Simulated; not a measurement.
## Predicting a coupling of 1 ML Cr on Rh(001), 2 substrate layers, relaxed from a short series in in-plane strain

How does one exchange coupling of 1 ML Cr on Rh(001), 2 substrate layers, relaxed follow strain? One row of the series is withheld as a test of the fit.

Main program and level: unnamed code; PBE; plane-wave spin-polarised DFT, collinear, PAW, exchange couplings from one run's states; PAW set soft_1.

In doubt: couplings from runs with rigid moments are approximate, which bears on exchange couplings and what follows from them.

## (1) Set-up

The cell holds 6 atoms: 4 Rh and 2 Cr. Its edges and angles: a = 5.368 Å, b = 3.796 Å, c = 17.707 Å, α = 90.0°, β = 90.0°, γ = 45.0°. Relaxed from a cell built as: pseudomorphic film on a typed substrate lattice, hard-sphere layer spacings, unrelaxed, 14 A of vacuum. Vacuum lies along c.

## (2) The reference run

File input.yaml:

```yaml
crystal:
  lattice:
    - [5.36793, 0.0, 0.0]
    - [2.683965, 2.683965, 0.0]
    - [0.0, 0.0, 17.706982]
  atoms:
    - { symbol: Rh, position: [0.0, 0.0, 0.3946839] }
    - { symbol: Rh, position: [0.5, 0.0, 0.3946839] }
    - { symbol: Rh, position: [0.0, 0.5, 0.5057015] }
    - { symbol: Rh, position: [0.5, 0.5, 0.5057015] }
    - { symbol: Cr, position: [0.0, 0.0, 0.6021196], spin: 2.7 }
    - { symbol: Cr, position: [0.5, 0.0, 0.6021196], spin: -2.7 }
magnetization:
  spin_polarized: true
kpoints:
  mp_grid: { grid: [6, 12, 1] }
  band_path:
    path:
      - [0.0, 0.0, 0.0]
      - [-0.5, -0.5, 0.0]
      - [0.0, -0.5, 0.0]
      - [0.0, 0.0, 0.0]
    npoints: 11
hamiltonian:
  xc: pbe
  pseudopotentials: { kind: paw, paw: { folder: soft_1 } }
scf:
  occupations: { method: fermi_dirac, width: 0.1 }
  lower_state_search: "off"
output:
  write_bands: true
  eigenstates:
    nscf_kmesh: { grid: [11, 22, 1] }
    top_band: c96
    exchange_couplings: { magnetic: [{ species: Cr }], moments: rigid }
checkpoint:
  read: ground.run
```

The run is started by

```console
$ dft run input.yaml --threads 4 --pin off --max-ram 8192MiB --backend cpu --events-out ev --progress --plain --runs-dir out
```

Numbers of over 12 decimals in the logs are rounded to 6 here.

The program printed:

```text
[...]
k-point 0 ↑: bands = [... 44 lower, 3.3518, 3.6271, 3.7033, 3.8290, 3.8290, 3.9735, 4.5406, 5.0482, ... 9 higher]
  k-point 1 ↑: bands = [... 44 lower, 3.2890, 3.5227, 3.5986, 3.8139, 3.8672, 3.9604, 4.2402, 4.6211, ... 9 higher]
  k-point 2 ↑: bands = [... 44 lower, 2.9733, 3.1100, 3.2985, 3.5020, 3.7137, 3.7716, 3.9844, 4.3145, ... 9 higher]
  k-point 15 ↓: bands = [... 44 lower, 2.5829, 2.7773, 2.8099, 2.8866, 3.0851, 3.2815, 3.6592, 3.7677, ... 9 higher]
[key lines of the parts left out:]
SCF converged after 3 iterations
Magnetization: -0.0000 μB (48.0000 up, 48.0000 down)
Free energy (F): -32362.528220 eV
Fermi energy:    3.412367 eV
```

Wall time 3.7 min (4 threads of Arm Neoverse V1, shared host); peak memory 2 GiB; 15 min of CPU time.

The state is antiferromagnetic, the couplings are taken by the formula for rigid moments, and E = −Σ J_ij e_i·e_j over ordered pairs of unit vectors. The series follows the Cr–Cr pairs at 2.68 Å that are the strongest in this run. The other runs scale the plane of the sheet and the atoms with it by 1 + ε, without relaxing, and converge the same order anew.

## (3) The series

| strain ε (%) | J (meV) | mean-field temperature (K) | largest moment (μB) | cheapest rotation on the mesh | gap |
| --- | --- | --- | --- | --- | --- |
| -4 | -32.81 | 1012 | 2.33 | not negative | none |
| -2 | -32.4 | 967 | 2.55 | not negative | none |
| -1 | ? | ? | ? | ? | ? |
| 0 | -30.44 | 886 | 2.73 | not negative | none |
| +1 | -29.03 | 838 | 2.81 | not negative | none |
| +2 | -27.45 | 787 | 2.89 | not negative | none |
| +4 | -23.93 | 680 | 3.02 | not negative | none |

The cheapest rotation is the lowest energy of a small turn of the moments; a negative one marks a state that is not the lowest by its couplings. Wanted: J at strain ε = -1 %.

## (4) The fit

J is a net of several terms, and no law is assured; as a first guess try a power of the distance, |J| ∝ d^(−n), a straight line of ln|J| against ln(1 + ε): ln|J| = a + b ln(1 + ε), with n = −b.

| x = ln(1 + ε) | y = ln\|J\| | x − x̄ | y − ȳ | fit |
| --- | --- | --- | --- | --- |
| -0.04082 | 3.491 | -0.0421 | 0.117 | 3.538 |
| -0.02020 | 3.478 | -0.0215 | 0.105 | 3.457 |
| 0 | 3.416 | -0.00132 | 0.0423 | 3.379 |
| 0.009950 | 3.368 | 0.00863 | -0.00508 | 3.340 |
| 0.01980 | 3.312 | 0.0185 | -0.0610 | 3.301 |
| 0.03922 | 3.175 | 0.0379 | -0.198 | 3.226 |

With x̄ = 0.001325 and ȳ = 3.373, least squares gives b = Σ(x − x̄)(y − ȳ)/Σ(x − x̄)² = -3.894 and a = ȳ − b x̄ = 3.379. At x = -0.01005 the line gives y = 3.418, so J = -30.5 meV.

## (5) Outcome

```yaml
j_predicted_by_the_fit: -30.5 meV
j_of_the_withheld_run: -31.6 meV
mean_field_temperature_of_the_withheld_run: 930 K
largest_moment_of_the_withheld_run: 2.64 μB
its_cheapest_rotation_and_gap: not negative, none
```

In words: The fit predicts -30.5 meV, and the withheld run gave -31.6 meV: a miss of 3.5 %. The line holds the rows used within 6 % of J. No exponent is read from so poor a fit. In 7 of the 7 runs the program gave no Tyablikov temperature (low dimensional). At constrained moments the reference run gives -24.1 meV for these pairs.

To bear in mind: Computed site moments are counted inside spheres whose size follows the cell. Couplings at rigid moments can miss size and sign. Atoms were strained with the cell and not relaxed. Temperatures are mean-field values for classical spins, which lie above the model's own transition. Against total energies, these couplings put the other orders at 63 meV («antiferro q=(0,1/2,0) +−», self-consistent 45) and 256 meV («ferro +», self-consistent 206) a magnetic atom above «antiferro q=(1/2,1/2,0) +−» (free energies at a smearing of 0.1 eV; pairs out to 8.1 Å, the last 1 Å of which moves the sums by up to 10 meV; q in fractions of the reciprocal vectors of the smallest cell). The program's own search for lower states was off in the run that this rests on.

[Logs and program files are shortened in this print: banners, set-up blocks, solver, clock and traceback lines can be left out without a mark of their own.]

[Logs are printed without paths, hosts, clocks, repeated set-up lines and the standing remarks that a program may print on its own settings, such as how far it seeks lower states.]

[Hosts, paths, dates, database ids (printed as entryN), source tags and the programs' standing remarks are cut or masked in the printed files.]

[Where a cell is said to come from a database of computed structures, the database is the Materials Project.]
